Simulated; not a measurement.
# Zn2C (model cell, started as cuprite): phonon inputs changed, part 2 of 2

Aim: a phonon run on Zn2C (model cell, started as cuprite) at the usual settings, then tests of other inputs against it.

DFT r2SCAN, scalar-relativistic, plane waves, PAW.

So far, highest frequency on the path or at a solved wavevector (cm⁻¹): step 2 (response at finite wavevector) 728.

The structure was built from a prototype and need not be the compound's stable phase.

## (3) Test: a typed displacement of 0.0005 Å

The change under test: a typed displacement of 0.0005 Å. A short step drowns in force noise and a long one picks up anharmonic terms. Against the base run the input also has finite displacements, to which this key belongs, in place of linear response, in the unit cell.

File input.yaml:

```yaml
crystal:
  lattice:
    - [4.4504730746, 0.0, 0.0]
    - [0.0, 4.4504730746, 0.0]
    - [0.0, 0.0, 4.4504730746]
  atoms:
    - { symbol: C, position: [0.0, 0.0, 0.0] }
    - { symbol: C, position: [0.5, 0.5, 0.5] }
    - { symbol: Zn, position: [0.25, 0.25, 0.25] }
    - { symbol: Zn, position: [0.75, 0.75, 0.25] }
    - { symbol: Zn, position: [0.75, 0.25, 0.75] }
    - { symbol: Zn, position: [0.25, 0.75, 0.75] }
kpoints:
  mp_grid: { grid: [6, 6, 6] }
hamiltonian:
  xc: r2scan
scf:
  occupations: { method: fixed }
output:
  eigenvalues: true
phonons:
  method: fd
  dielectric: true
  rigid_motions: translations
  supercell: [1, 1, 1]
  amplitude: 0.0005
```

On the command line:

```console
$ dft run input.yaml --threads 8 --pin off --max-ram 14336MiB --backend cpu --events-out ev --progress --plain --runs-dir out
```

Numbers of over 12 decimals in the logs are rounded to 6 here.

The program printed:

```text
[...]
Crystal: 6 atoms, lattice volume = 88.149 Å³
Basis set: ecut = 500 eV, 2205 PW (Γ), exchange–correlation on 180×180×180 points (125 copies of the dense FFT grid, shifted against one another)
Bands: 34, of which v1, the nominal top of the filled ones, is band 28 counted from 1 (27 counted from 0)
Symmetry: 48 space group operations
k-points: 20 of 216
[...]
SCF iter   1: F=—  HF=-13802.695908 eV  |F-HF|=—  |Δ(HF+E_count)|=         —  Δρ=1.75e-2  dr2=1.48e-1  dr2_τ=1.78e-1  ethr=1.77e-3  ⟨swp⟩=4.3  Hψ=2618  notcnv=0  defer=71
[...]
SCF iter  10: F=-13802.683176 eV  HF=-13802.683176 eV  |F-HF|=1.09e-11  |Δ(HF+E_count)|=  7.28e-11  Δρ=4.36e-8  dr2=1.45e-12  dr2_τ=3.17e-14  ethr=1.00e-12  ⟨swp⟩=9.9  Hψ=3978  notcnv=0
SCF 1 converged in 10 iterations: F = -13802.683176 eV  dr2 = 1.45e-12
[...]
iter 1 solved again at ethr=1.00e-12 eV; its pass at ethr=3.10e-3 eV (dr2=1.56e-12 eV) is discarded
[...]
SCF iter   2: F=-13802.683176 eV  HF=-13802.683176 eV  |F-HF|=5.46e-12  |Δ(HF+E_count)|=  3.64e-12  Δρ=3.03e-8  dr2=6.20e-13  dr2_τ=1.70e-14  ethr=1.00e-12  ⟨swp⟩=4.7  Hψ=2532  notcnv=0
SCF 2 converged in 2 iterations: F = -13802.683176 eV  dr2 = 6.20e-13
Basis set: ecut = 500 eV, 2205 PW (Γ), exchange–correlation on 144×144×144 points (64 copies of the dense FFT grid, shifted against one another)
k-points: 40 of 216 (irreducible under 8 space group operations, time reversal used)
[...]
SCF iter   1: F=—  HF=-13802.682902 eV  |F-HF|=—  |Δ(HF+E_count)|=         —  Δρ=7.09e-7  dr2=1.92e-10  dr2_τ=8.41e-12  ethr=2.94e-8  ⟨swp⟩=3.6  Hψ=8620  notcnv=0  defer=147
eigensolver tolerance schedule: the retry pair's looser diagonalisation over-reported the residual by 85746.77 of it (diagonalisation noise at 4.32 of the residual, at the tolerance the schedule requests for it); recorded, not acted on — ethr = c·dr2/N_el stays at c = 1.0e-1
[...]
SCF iter   2: F=—  HF=-13802.682899 eV  |F-HF|=—  |Δ(HF+E_count)|=   2.60e-6  Δρ=4.29e-7  dr2=2.11e-10  dr2_τ=1.50e-11  ethr=1.00e-12  ⟨swp⟩=3.1  Hψ=3385  notcnv=0  defer=135
SCF iter   3: F=-13802.682899 eV  HF=-13802.682899 eV  |F-HF|=1.46e-11  |Δ(HF+E_count)|=  4.37e-11  Δρ=3.04e-7  dr2=7.63e-11  dr2_τ=1.57e-12  ethr=1.00e-12  ⟨swp⟩=6.7  Hψ=5165  notcnv=0
SCF 3 converged in 3 iterations: F = -13802.682899 eV  dr2 = 7.63e-11
[...]
Bands: 29, of which v1, the nominal top of the filled ones, is band 28 counted from 1 (27 counted from 0)
k-points: 20
[...]
Eigensolver: Dense (20 Hₖ)
SCF iter   1: F=—  HF=-13802.642328 eV  |F-HF|=—  |Δ(HF+E_count)|=         —  Δρ=1.61e-4  dr2=6.63e-6  dr2_τ=3.49e-6  ethr=1.00e-1
[...]
SCF iter   5: F=-13802.642324 eV  HF=-13802.642324 eV  |F-HF|=4.96e-9  |Δ(HF+E_count)|=   2.18e-7  Δρ=7.95e-6  dr2=3.02e-8  dr2_τ=7.68e-9  ethr=2.82e-10
SCF 1 converged in 5 iterations: F = -13802.642324 eV  dr2 = 3.02e-8
[...]
Symmetry: 4 space group operations
k-points: 52 of 216 (time reversal used)
[...]
SCF iter   9: F=-13802.683174 eV  HF=-13802.683174 eV  |F-HF|=5.46e-12  |Δ(HF+E_count)|=    0.00e0  Δρ=5.90e-9  dr2=2.10e-14  dr2_τ=2.12e-16  ethr=1.00e-12  ⟨swp⟩=4.8  Hψ=6642  notcnv=0
SCF 2 converged in 9 iterations: F = -13802.683174 eV  dr2 = 2.10e-14
[...]
Symmetry: 2 space group operations
k-points: 68 of 216 (time reversal used)
[...]
SCF iter   8: F=-13802.683175 eV  HF=-13802.683175 eV  |F-HF|=3.64e-12  |Δ(HF+E_count)|=    0.00e0  Δρ=4.59e-9  dr2=1.85e-14  dr2_τ=8.63e-16  ethr=1.00e-12  ⟨swp⟩=4.0  Hψ=8298  notcnv=0
SCF 3 converged in 8 iterations: F = -13802.683175 eV  dr2 = 1.85e-14
SCF converged after 2 iterations
Free energy (F): -13802.683176 eV
[...]
Internal energy: -13802.683176 eV  (E = F + TS)
E sigma→0 (E₀):  -13802.683176 eV
Fermi energy:    6.885386 eV
[...]
--- Band table (eV; the first three rows and the last of 20) ---
  k-point 0: bands = [... 24 lower, 5.5555, 6.4585, 6.4585, 6.4585, 7.8585, 7.8585, 9.4361, 15.1540, ... 2 higher]
  k-point 1: bands = [... 24 lower, 5.5935, 5.8142, 6.4771, 6.4771, 8.1410, 9.2000, 10.1287, 13.7800, ... 2 higher]
  k-point 2: bands = [... 24 lower, 5.6852, 5.6852, 6.4868, 6.4868, 8.9532, 11.3435, 11.3477, 11.8677, ... 2 higher]
  k-point 19: bands = [... 24 lower, 4.0197, 4.3311, 4.3311, 4.3311, 11.8277, 11.8277, 11.8277, 14.0088, ... 2 higher]
--- Phonons: 2 displaced members + reference (amplitude 0.0005 Å, Σ member SCF iterations 17) ---
  symmetry images taken by strict's conditions (phonons.symmetry_images: auto; settled by no image being taken that strict refuses)
  ASR residual: 9.170e-4 → 0.000e0 eV/Å²; symmetrization residual: 1.188e-5 eV/Å²
  largest component of a force at the reference: 9.3e-18 eV/Å
  ASR residual per site (eV/Å²): 9.17e-4 9.17e-4 7.44e-5 7.44e-5 7.44e-5 7.44e-5
[...]
Unit cell's response to a homogeneous field: 3 representative field directions (Σ response iterations 12)
  ε∞ (high-frequency dielectric tensor):
        9.902661    -0.000000     0.000000
       -0.000000     9.902661     0.000000
        0.000000     0.000000     9.902661
  ε⁰ (static dielectric tensor: ions relaxed, cell fixed):
       12.706677     0.000000    -0.000000
        0.000000    12.706677    -0.000000
       -0.000000    -0.000000    12.706677
  ε⁰ − ε∞ (ionic part):
        2.804017     0.000000    -0.000000
        0.000000     2.804017    -0.000000
       -0.000000    -0.000000     2.804017
[...]
Born effective charges Z* (e; rows j = field, columns β = displacement):
    site 0:
        -2.74197    0.00000    0.00000
         0.00000   -2.74197    0.00000
        -0.00000    0.00000   -2.74197
    site 1:
        -2.74197    0.00000   -0.00000
         0.00000   -2.74197    0.00000
        -0.00000    0.00000   -2.74197
    site 2:
         1.37099    0.51763    0.51763
         0.51763    1.37099    0.51763
         0.51763    0.51763    1.37099
    site 3:
         1.37099    0.51763   -0.51763
         0.51763    1.37099   -0.51763
        -0.51763   -0.51763    1.37099
    site 4:
         1.37099   -0.51763    0.51763
        -0.51763    1.37099   -0.51763
         0.51763   -0.51763    1.37099
    site 5:
         1.37099   -0.51763   -0.51763
        -0.51763    1.37099    0.51763
        -0.51763    0.51763    1.37099
  Z* charge neutrality: 4.681e-3 e pre-enforcement
  solved inside a basis spanned on the 6×6×6 k-mesh, on 8×8×8 k-points transformed towards the longest dipole: ε∞ is read to err by 3.5e-2, Z* by 1.4e-2 e; Z* is corrected for what the basis lacks
  optical modes at Γ without the LO–TO term, one row a degenerate level:
      ω (cm⁻¹)  modes    IR ((D/Å)²/amu)
         84.41      3             0.0000
        148.59      3             3.1081
        169.29      2             0.0000
        332.94      1             0.0000
        603.59      3             0.0000
        673.22      3            93.7684
  optical modes at Γ + LO–TO along q̂ = [1.0000, 0.0000, 0.0000]:
      ω (cm⁻¹)  modes    IR ((D/Å)²/amu)
         84.41      3             0.0000
        148.59      2             2.0721
        155.65      1             0.7460
        169.29      2             0.0000
        332.94      1             0.0000
        603.59      3             0.0000
        673.22      2            62.5123
[...]
optical modes at Γ + LO–TO along q̂ = [0.0000, 1.0000, 0.0000]:
      ω (cm⁻¹)  modes    IR ((D/Å)²/amu)
[...]
332.94      1             0.0000
        603.59      3             0.0000
        673.22      2            62.5123
        727.99      1            31.5462
  optical modes at Γ + LO–TO along q̂ = [0.0000, 0.0000, 1.0000]:
      ω (cm⁻¹)  modes    IR ((D/Å)²/amu)
         84.41      3             0.0000
        148.59      2             2.0721
        155.65      1             0.7460
        169.29      2             0.0000
        332.94      1             0.0000
        603.59      3             0.0000
        673.22      2            62.5123
        727.99      1            31.5462
[...]
```

It took 50 s on 8 threads of Arm Neoverse V1, shared host; peak memory 1.5 GiB; 6.1 min of CPU time.

Numbers from this step:

| Quantity | Value |
| --- | --- |
| sum-rule residual before enforcement | 9.17e-4 eV/Å² |
| miss of the charge sum rule | 0.004681 e |
| estimated error of the dielectric tensor | 0.03474 |

Without the LO-TO term. Patterns of degenerate modes are one choice out of their space. Modes at Γ, with each element's share of the kinetic energy:

| mode | frequency (cm⁻¹) | symmetry | C % | Zn % |
| --- | --- | --- | --- | --- |
| 1 | 0.0 | acoustic | 8 | 92 |
| 2 | 0.0 | acoustic | 8 | 92 |
| 3 | 0.0 | acoustic | 8 | 92 |
| 4 | 84.4 | T2u | 0 | 100 |
| 5 | 84.4 | T2u | 0 | 100 |
| 6 | 84.4 | T2u | 0 | 100 |
| 7 | 148.6 | T1u | 10 | 90 |
| 8 | 148.6 | T1u | 10 | 90 |
| 9 | 148.6 | T1u | 10 | 90 |
| 10 | 169.3 | Eu | 0 | 100 |
| 11 | 169.3 | Eu | 0 | 100 |
| 12 | 332.9 | A2u | 0 | 100 |
| 13 | 603.6 | T2g | 100 | 0 |
| 14 | 603.6 | T2g | 100 | 0 |
| 15 | 603.6 | T2g | 100 | 0 |
| 16 | 673.2 | T1u | 82 | 18 |
| 17 | 673.2 | T1u | 82 | 18 |
| 18 | 673.2 | T1u | 82 | 18 |

Displacements in mode 4 (84.4 cm⁻¹), the largest set to 1:
```
C1   0.00  0.00  0.00
C2   0.00  0.00  0.00
Zn3  0.50  0.50 -1.00
Zn4  0.24  0.76  1.00
Zn5 -0.24 -0.50 -0.26
Zn6 -0.50 -0.76  0.26
```

Displacements in mode 11 (169.3 cm⁻¹), the largest set to 1:
```
C1   0.00  0.00  0.00
C2   0.00  0.00  0.00
Zn3 -0.35  1.00 -0.65
Zn4  0.35 -1.00 -0.65
Zn5  0.35  1.00  0.65
Zn6 -0.35 -1.00  0.65
```

With finite displacements and a typed displacement of 0.0005 Å in place of linear response, the modes at Γ move by less than 0.1 cm⁻¹.

## (4) Test: Raman by displacements

The change under test: Raman by displacements. Against the base run the input also has a cap on SCF iterations.

input.yaml: that of step 3 with these lines changed.

```diff
@@ -18,2 +18,3 @@
   occupations: { method: fixed }
+  max_iter: 60
 output:
@@ -25,2 +26,2 @@
   supercell: [1, 1, 1]
-  amplitude: 0.0005
+  raman: true
```

The program printed:

```text
Error: invalid value for `phonons.raman`: set with method: fd — Raman tensors are formed of the response to a field inside a basis, which finite displacements do not solve; remove raman or use method: dfpt
```

It took 0.01 s on 8 threads; peak memory 0.19 GiB.

The input was rejected at the start.

The program's message: “Error: invalid value for `phonons.raman`: set with method: fd — Raman tensors are formed of the response to a field inside a basis, which finite displacements do not solve; remove raman or use method: …”

The fault put into the input: Raman tensors asked of finite displacements.

## (5) What came out

* highest optical mode at the zone centre (no LO-TO term), base: 673 cm⁻¹
* lowest optical zone-centre mode, base: 84.4 cm⁻¹
* highest optical mode at the zone centre (no LO-TO term), a typed displacement of 0.0005 Å: 673 cm⁻¹
* lowest optical zone-centre mode, a typed displacement of 0.0005 Å: 84.4 cm⁻¹

With finite displacements and a typed displacement of 0.0005 Å in place of linear response, the modes at Γ move by less than 0.1 cm⁻¹. With Raman by displacements the run was refused at the start: Raman tensors asked of finite displacements. With the field response the log warns that the k mesh is coarse for the force constants too, so the frequencies may not be converged. The q mesh stands for a supercell only 8.9 Å across, so branches between the solved wavevectors are rough. The program warns that the interpolation holds no quadrupole term, so branches close to Γ can be off in this crystal. The starting cell was built on a prototype and not taken from a measurement, so the phase need not exist. These are harmonic frequencies at zero temperature: anharmonic shifts, linewidths and thermal expansion are left out.

[Logs are printed without paths, hosts, clocks, repeated set-up lines and the standing remarks that a program may print on its own settings, such as how far it seeks lower states.]

[Hosts, paths, dates, database ids (printed as entryN), source tags and the programs' standing remarks are cut or masked in the printed files.]
